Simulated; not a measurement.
Below: the electronic bands of C wire along [100], 25 atoms a period, H-terminated.

Level of theory: DFT r2SCAN, plane waves, PAW; bands of a perfect wire at the PBE geometry; PAW set soft_1. Settings: cutoff 500 eV, 1×1×17 k-mesh, Fermi-Dirac occupations, smearing width 0.05 eV, PAW set soft 1.

Electronic bands along the path, in eV, zero at the Fermi level; v1 is the highest filled band, c1 the lowest empty one:

```tsv
point	v4	v3	v2	v1	c1	c2	c3	c4
Γ	-3.00	-2.92	-1.90	-1.90	1.88	2.47	2.47	2.53
halfway	-3.47	-2.94	-2.94	-2.56	2.59	3.14	3.15	3.15
Z	-4.15	-4.11	-3.69	-3.69	4.16	4.56	4.71	4.72
```

Describe the result.

The 120 valence electrons fill 60 bands exactly, which allows a gap. On this path the gap is direct, 3.78 eV, with the valence top at Γ and the conduction bottom at Γ.

Cost of the run (SCF and bands, r2SCAN, H4C5, 45 atoms, k-mesh 1×1×17, cutoff 500 eV): 8 min of wall time on 4 threads of Arm Neoverse V1, shared host.

[Logs are printed without paths, hosts, clocks, repeated set-up lines and the standing remarks that a program may print on its own settings, such as how far it seeks lower states.]

[Hosts, paths, dates, database ids (printed as entryN), source tags and the programs' standing remarks are cut or masked in the printed files.]
